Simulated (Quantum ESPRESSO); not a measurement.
# Carriers in AlGa7N8 (alloy, x = 0.875, one random ordering in a cell of 16 atoms, cell built by hand), part 3 of 7

Wanted: the gap, valleys, effective masses and constant-relaxation-time transport of AlGa7N8 (alloy, x = 0.875, one random ordering in a cell of 16 atoms, cell built by hand).

Quantum ESPRESSO 7.5; DFT PBEsol, scalar-relativistic, plane waves, GBRV ultrasoft pseudopotentials.

So far, gap on the ground-state mesh (eV): step 2 (a first look on a coarse mesh) 1.96; step 3 (relaxation) 1.98. The relaxed cell has a = 8.963 Å (conventional setting).

The structure was built from a prototype and need not be the compound's stable phase.

### Step 4. Ground state

The self-consistent density of the unstrained cell, on which its band runs build.

Input file scf.in:

```
 &control
    calculation='scf',
    prefix='x',
    outdir='./tmp',
    pseudo_dir='./pseudo',
    tprnfor=.true.,
    tstress=.true.,
 /
 &system
    ibrav=0,
    nat=16,
    ntyp=3,
    ecutwfc=45.0,
    ecutrho=270.0,
    occupations='fixed',
    nbnd=90,
 /
 &electrons
    conv_thr=1.0d-12,
    mixing_beta=0.7,
    electron_maxstep=100,
 /
ATOMIC_SPECIES
 Ga     69.7230  Ga.upf
 Al     26.9815  Al.upf
 N      14.0070  N.upf
CELL_PARAMETERS angstrom
     0.000000000    4.481413492    4.481413492
     4.481413492    0.000000000    4.481413492
     4.481413492    4.481413492    0.000000000
ATOMIC_POSITIONS crystal
 Ga     0.000000000   0.000000000   0.000000000
 Ga     0.000278714   0.499721286   0.000278714
 Ga     0.499721286   0.499721286   0.000278714
 Ga     0.499721286   0.000278714   0.000278714
 Ga     0.000278714   0.499721286   0.499721286
 Ga     0.000278714   0.000278714   0.499721286
 Ga     0.499721286   0.000278714   0.499721286
 Al     0.500000000   0.500000000   0.500000000
 N      0.875032459   0.374902624   0.875032459
 N      0.875032459   0.875032459   0.875032459
 N      0.374902624   0.875032459   0.875032459
 N      0.377493671   0.377493671   0.867518986
 N      0.875032459   0.875032459   0.374902624
 N      0.867518986   0.377493671   0.377493671
 N      0.377493671   0.377493671   0.377493671
 N      0.377493671   0.867518986   0.377493671
K_POINTS automatic
 6 6 6 0 0 0
```

Launch:

```sh
$ OMP_NUM_THREADS=1 mpirun -n 4 pw.x -nk 4 -in scf.in > scf.out
```

The program printed:

```text
[banner, memory and clock lines left out]
Program PWSCF v.7.5

     Message from routine setup:
     using ibrav=0 with symmetry is DISCOURAGED, use correct ibrav instead

     G-vector sticks info

     bravais-lattice index     =            0
     lattice parameter (alat)  =      11.9765  a.u.
     unit-cell volume          =    1214.7073 (a.u.)^3
     number of atoms/cell      =           16
     number of atomic types    =            3
     number of electrons       =       176.00
     number of Kohn-Sham states=           90
     kinetic-energy cutoff     =      45.0000  Ry
     charge density cutoff     =     270.0000  Ry
     scf convergence threshold =      1.0E-12
     mixing beta               =       0.7000
     number of iterations used =            8  plain     mixing
     Exchange-correlation= SLA  PW   PSX  PSC
                           (   1   4  10   8   0   0   0)

     celldm(1)=  11.976471  celldm(2)=   0.000000  celldm(3)=   0.000000
     celldm(4)=   0.000000  celldm(5)=   0.000000  celldm(6)=   0.000000

     crystal axes: (cart. coord. in units of alat)
               a(1) = (   0.000000   0.707107   0.707107 )
               a(2) = (   0.707107   0.000000   0.707107 )
               a(3) = (   0.707107   0.707107   0.000000 )

     reciprocal axes: (cart. coord. in units 2 pi/alat)
               b(1) = ( -0.707107  0.707107  0.707107 )
               b(2) = (  0.707107 -0.707107  0.707107 )
               b(3) = (  0.707107  0.707107 -0.707107 )

     PseudoPot. # 1 for Ga read from file:
     ./pseudo/Ga.upf
     Pseudo is Ultrasoft + core correction, Zval = 19.0
     Using radial grid of  871 points,  6 beta functions with:
                l(1) =   0
                l(2) =   0
                l(3) =   1
                l(4) =   1
                l(5) =   2
                l(6) =   2
     Q(r) pseudized with  8 coefficients,  rinner =    1.250   1.250   1.250
                                                       1.250   1.250

     PseudoPot. # 2 for Al read from file:
     ./pseudo/Al.upf
     Pseudo is Ultrasoft + core correction, Zval =  3.0
     Using radial grid of  893 points,  3 beta functions with:
                l(1) =   0
                l(2) =   1
                l(3) =   2
     Q(r) pseudized with  8 coefficients,  rinner =    0.900   0.900   0.900
                                                       0.900   0.900

     PseudoPot. # 3 for N  read from file:
     ./pseudo/N.upf
     Pseudo is Ultrasoft + core correction, Zval =  5.0
     Using radial grid of  729 points,  4 beta functions with:
                l(1) =   0
                l(2) =   0
                l(3) =   1
                l(4) =   1
     Q(r) pseudized with  8 coefficients,  rinner =    0.900   0.900   0.900

     atomic species   valence    mass     pseudopotential
     Ga               19.00    69.72300     Ga( 1.00)
     Al                3.00    26.98150     Al( 1.00)
     N                 5.00    14.00700     N ( 1.00)

     24 Sym. Ops. (no inversion) found

   Cartesian axes

     site n.     atom                  positions (alat units)
         1        Ga     tau(   1) = (   0.0000000   0.0000000   0.0000000  )
         2        Ga     tau(   2) = (   0.3535534   0.0003942   0.3535534  )
         3        Ga     tau(   3) = (   0.3535534   0.3535534   0.7067126  )
         4        Ga     tau(   4) = (   0.0003942   0.3535534   0.3535534  )
         5        Ga     tau(   5) = (   0.7067126   0.3535534   0.3535534  )
         6        Ga     tau(   6) = (   0.3535534   0.3535534   0.0003942  )
         7        Ga     tau(   7) = (   0.3535534   0.7067126   0.3535534  )
         8        Al     tau(   8) = (   0.7071068   0.7071068   0.7071068  )
         9        N      tau(   9) = (   0.8838376   1.2374828   0.8838376  )
        10        N      tau(  10) = (   1.2374828   1.2374828   1.2374828  )
        11        N      tau(  11) = (   1.2374828   0.8838376   0.8838376  )
        12        N      tau(  12) = (   0.8803569   0.8803569   0.5338567  )
        13        N      tau(  13) = (   0.8838376   0.8838376   1.2374828  )
        14        N      tau(  14) = (   0.5338567   0.8803569   0.8803569  )
        15        N      tau(  15) = (   0.5338567   0.5338567   0.5338567  )
        16        N      tau(  16) = (   0.8803569   0.5338567   0.8803569  )

     number of k points=    16
                       cart. coord. in units 2pi/alat
        k(    1) = (   0.0000000   0.0000000   0.0000000), wk =   0.0092593
        k(    2) = (   0.1178511   0.1178511  -0.1178511), wk =   0.0740741
        k(    3) = (   0.2357023   0.2357023  -0.2357023), wk =   0.0740741
        k(    4) = (  -0.3535534  -0.3535534   0.3535534), wk =   0.0370370
        k(    5) = (   0.2357023   0.0000000  -0.0000000), wk =   0.0555556
        k(    6) = (   0.3535534   0.1178511  -0.1178511), wk =   0.2222222
        k(    7) = (  -0.2357023  -0.4714045   0.4714045), wk =   0.2222222
        k(    8) = (  -0.1178511  -0.3535534   0.3535534), wk =   0.2222222
        k(    9) = (   0.0000000  -0.2357023   0.2357023), wk =   0.1111111
        k(   10) = (   0.4714045   0.0000000  -0.0000000), wk =   0.0555556
        k(   11) = (  -0.1178511  -0.5892557   0.5892557), wk =   0.2222222
        k(   12) = (  -0.0000000  -0.4714045   0.4714045), wk =   0.1111111
        k(   13) = (  -0.7071068   0.0000000   0.0000000), wk =   0.0277778
        k(   14) = (  -0.2357023  -0.4714045   0.7071068), wk =   0.2222222
        k(   15) = (  -0.1178511  -0.3535534   0.5892557), wk =   0.2222222
        k(   16) = (  -0.7071068   0.2357023   0.0000000), wk =   0.1111111

     Dense  grid:    90945 G-vectors     FFT dimensions: (  64,  64,  64)

     Smooth grid:    49757 G-vectors     FFT dimensions: (  54,  54,  54)

     Initial potential from superposition of free atoms

     starting charge     168.9976, renormalised to     176.0000
     Starting wfcs are  120 randomized atomic wfcs

     per-process dynamical memory:   130.7 Mb

     Self-consistent Calculation

     iteration #  1     ecut=    45.00 Ry     beta= 0.70
     Davidson diagonalization with overlap
     ethr =  1.00E-02,  avg # of iterations =  2.8

     total energy              =   -3053.55938631 Ry
     estimated scf accuracy    <      32.90076908 Ry

     iteration #  2     ecut=    45.00 Ry     beta= 0.70
     Davidson diagonalization with overlap
     ethr =  1.00E-02,  avg # of iterations =  3.0

     total energy              =   -3068.37548484 Ry
     estimated scf accuracy    <      32.25972549 Ry

     iteration #  3     ecut=    45.00 Ry     beta= 0.70
[...]
ethr =  5.33E-07,  avg # of iterations =  2.9

     total energy              =   -3073.14874340 Ry
     estimated scf accuracy    <       0.00028530 Ry

     iteration #  9     ecut=    45.00 Ry     beta= 0.70
     Davidson diagonalization with overlap
     ethr =  1.62E-07,  avg # of iterations =  2.2

     total energy              =   -3073.14878360 Ry
     estimated scf accuracy    <       0.00001276 Ry

     iteration # 10     ecut=    45.00 Ry     beta= 0.70
     Davidson diagonalization with overlap
     ethr =  7.25E-09,  avg # of iterations =  4.8

     total energy              =   -3073.14878763 Ry
     estimated scf accuracy    <       0.00000138 Ry

     iteration # 11     ecut=    45.00 Ry     beta= 0.70
     Davidson diagonalization with overlap
     ethr =  7.82E-10,  avg # of iterations =  2.4

     total energy              =   -3073.14878739 Ry
     estimated scf accuracy    <       0.00000088 Ry

     iteration # 12     ecut=    45.00 Ry     beta= 0.70
     Davidson diagonalization with overlap
     ethr =  4.99E-10,  avg # of iterations =  2.0

     total energy              =   -3073.14878759 Ry
     estimated scf accuracy    <          8.3E-09 Ry

     iteration # 13     ecut=    45.00 Ry     beta= 0.70
     Davidson diagonalization with overlap
     ethr =  4.74E-12,  avg # of iterations =  5.1

     total energy              =   -3073.14878759 Ry
     estimated scf accuracy    <          3.3E-09 Ry

     iteration # 14     ecut=    45.00 Ry     beta= 0.70
     Davidson diagonalization with overlap
     ethr =  1.86E-12,  avg # of iterations =  2.0

     total energy              =   -3073.14878759 Ry
     estimated scf accuracy    <          4.6E-11 Ry

     iteration # 15     ecut=    45.00 Ry     beta= 0.70
     Davidson diagonalization with overlap
     ethr =  1.00E-13,  avg # of iterations =  3.9

     total energy              =   -3073.14878759 Ry
     estimated scf accuracy    <          2.2E-11 Ry

     iteration # 16     ecut=    45.00 Ry     beta= 0.70
     Davidson diagonalization with overlap
     ethr =  1.00E-13,  avg # of iterations =  1.4

     End of self-consistent calculation

          k = 0.0000 0.0000 0.0000 (  6183 PWs)   bands (ev):

   -82.0702 -82.0693 -82.0693 -82.0693 -82.0691 -82.0691 -82.0647 -82.0647
   -82.0647 -82.0647 -82.0647 -82.0647 -82.0627 -82.0627 -82.0627 -82.0625
   -82.0625 -82.0625 -82.0188 -82.0188 -82.0188  -5.5274  -4.5557  -4.5405
    -4.5405  -4.5405  -4.2104  -4.2104  -4.2104  -2.9566  -2.9566  -2.9566
    -2.9032  -2.8946  -2.8946  -2.8946  -2.8922  -2.8922  -2.8112  -2.8112
    -2.7813  -2.7813  -2.7813  -2.6679  -2.6679  -2.6679  -2.6351  -2.6351
    -2.6095  -2.6095  -2.6095  -2.6014  -2.6014  -2.6014  -2.5693  -2.5597
    -2.5597  -1.5907  -1.5907  -1.5907  -1.3264  -1.0250  -1.0250  -1.0250
     3.2613   3.2613   3.2613   3.4675   4.1719   4.1719   4.6548   7.6981
     7.6981   7.6981   7.7006   7.7006   7.7006   9.3083   9.3083   9.3083
     9.4543   9.4543   9.4855   9.4855   9.4855  10.3555  10.3555  10.3555
    12.3391  13.5981

          k = 0.1179 0.1179-0.1179 (  6180 PWs)   bands (ev):

   -82.0700 -82.0694 -82.0692 -82.0692 -82.0691 -82.0691 -82.0648 -82.0647
   -82.0647 -82.0646 -82.0645 -82.0645 -82.0628 -82.0627 -82.0626 -82.0626
   -82.0626 -82.0626 -82.0188 -82.0188 -82.0188  -5.4449  -4.5804  -4.5319
    -4.5303  -4.5303  -4.2285  -4.2127  -4.2127  -2.9477  -2.9477  -2.9380
    -2.8940  -2.8940  -2.8917  -2.8843  -2.8843  -2.8791  -2.8085  -2.8085
[...]
12.9633  13.9549

          k = 0.2357 0.2357-0.2357 (  6177 PWs)   bands (ev):

[...]
13.9046  14.7808

          k =-0.3536-0.3536 0.3536 (  6230 PWs)   bands (ev):

[...]
14.5863  14.6920

          k = 0.2357 0.0000-0.0000 (  6182 PWs)   bands (ev):

[...]
13.1586  13.8778

          k = 0.3536 0.1179-0.1179 (  6205 PWs)   bands (ev):

[...]
13.9379  14.4643

          k =-0.2357-0.4714 0.4714 (  6202 PWs)   bands (ev):

[...]
14.7198  15.1565

          k =-0.1179-0.3536 0.3536 (  6190 PWs)   bands (ev):

[...]
14.4828  15.2401

          k = 0.0000-0.2357 0.2357 (  6169 PWs)   bands (ev):

[...]
13.6235  14.4370

          k = 0.4714 0.0000-0.0000 (  6182 PWs)   bands (ev):

[...]
14.3779  14.5848

          k =-0.1179-0.5893 0.5893 (  6195 PWs)   bands (ev):

[...]
14.9603  15.1199

          k =-0.0000-0.4714 0.4714 (  6233 PWs)   bands (ev):

[...]
15.3145  15.4850

          k =-0.7071 0.0000 0.0000 (  6218 PWs)   bands (ev):

[...]
15.0086  15.0531

          k =-0.2357-0.4714 0.7071 (  6181 PWs)   bands (ev):

[...]
14.6399  15.0797

          k =-0.1179-0.3536 0.5893 (  6190 PWs)   bands (ev):

[...]
15.3205  15.4257

          k =-0.7071 0.2357 0.0000 (  6198 PWs)   bands (ev):

[...]
-4.5653  -4.4526  -4.3574  -4.2243  -4.2227  -2.8820  -2.8715  -2.8679
    -2.8643  -2.8528  -2.8526  -2.8501  -2.8381  -2.8205  -2.8193  -2.8125
    -2.7885  -2.7802  -2.7601  -2.7569  -2.7400  -2.7106  -2.6983  -2.6876
    -2.6694  -2.6556  -2.6437  -2.6422  -2.6375  -2.6174  -2.6174  -2.6017
    -2.4584  -2.3922  -2.1726  -2.1108  -1.3470  -1.2905  -0.8922  -0.8661
     4.5689   4.6239   4.6419   4.9416   5.6535   5.8697   6.2206   6.2912
     6.4135   6.4777   6.5420   6.7868   7.6147   7.6815   7.8569   7.9123
     8.5212   8.6352   8.6623   8.7478   9.0932   9.1985   9.4328   9.5060
    15.3718  15.3727

     highest occupied, lowest unoccupied level (ev):    10.3555   12.3391

!    total energy              =   -3073.14878759 Ry
     estimated scf accuracy    <          6.6E-13 Ry

     The total energy is the sum of the following terms:
     one-electron contribution =   -2475.14208491 Ry
     hartree contribution      =    1329.71122182 Ry
     xc contribution           =    -384.10736607 Ry
     ewald contribution        =   -1543.61055842 Ry

     convergence has been achieved in  16 iterations

     Forces acting on atoms (cartesian axes, Ry/au):

     atom    1 type  1   force =    -0.00000000   -0.00000000   -0.00000000
     atom    2 type  1   force =    -0.00000000   -0.00000364    0.00000000
     atom    3 type  1   force =     0.00000000   -0.00000000    0.00000364
     atom    4 type  1   force =    -0.00000364   -0.00000000    0.00000000
     atom    5 type  1   force =     0.00000364    0.00000000   -0.00000000
     atom    6 type  1   force =     0.00000000   -0.00000000   -0.00000364
     atom    7 type  1   force =     0.00000000    0.00000364   -0.00000000
     atom    8 type  2   force =     0.00000000   -0.00000000    0.00000000
     atom    9 type  3   force =     0.00000323   -0.00000323    0.00000323
     atom   10 type  3   force =    -0.00000323   -0.00000323   -0.00000323
     atom   11 type  3   force =    -0.00000323    0.00000323    0.00000323
     atom   12 type  3   force =    -0.00000124   -0.00000124    0.00000124
     atom   13 type  3   force =     0.00000323    0.00000323   -0.00000323
     atom   14 type  3   force =     0.00000124   -0.00000124   -0.00000124
     atom   15 type  3   force =     0.00000124    0.00000124    0.00000124
     atom   16 type  3   force =    -0.00000124    0.00000124   -0.00000124

     Total force =     0.000015     Total SCF correction =     0.000003
     SCF correction compared to forces is large: reduce conv_thr to get better values

     Computing stress (Cartesian axis) and pressure

          total   stress  (Ry/bohr**3)                   (kbar)     P=       -0.05
  -0.00000034   0.00000000   0.00000000           -0.05        0.00        0.00
  -0.00000000  -0.00000034  -0.00000000           -0.00       -0.05       -0.00
   0.00000000  -0.00000000  -0.00000034            0.00       -0.00       -0.05

     XML data file, charge density, pseudopotentials, collected wavefunctions
```

Elapsed: 2.2 min, on 4 MPI ranks of Arm Neoverse V1, shared host; peak memory 0.25 GiB; 9 min of CPU time.

At this level the gap is 1.98 eV on the k-mesh of the self-consistent run, which can miss the band edges.

(Continued in part 4 of 7.)

[Launcher and loader lines and one remark on files are left out of these logs.]

[Logs are printed without paths, hosts, clocks, repeated set-up lines and the standing remarks that a program may print on its own settings, such as how far it seeks lower states.]

[Hosts, paths, dates, database ids (printed as entryN), source tags and the programs' standing remarks are cut or masked in the printed files.]
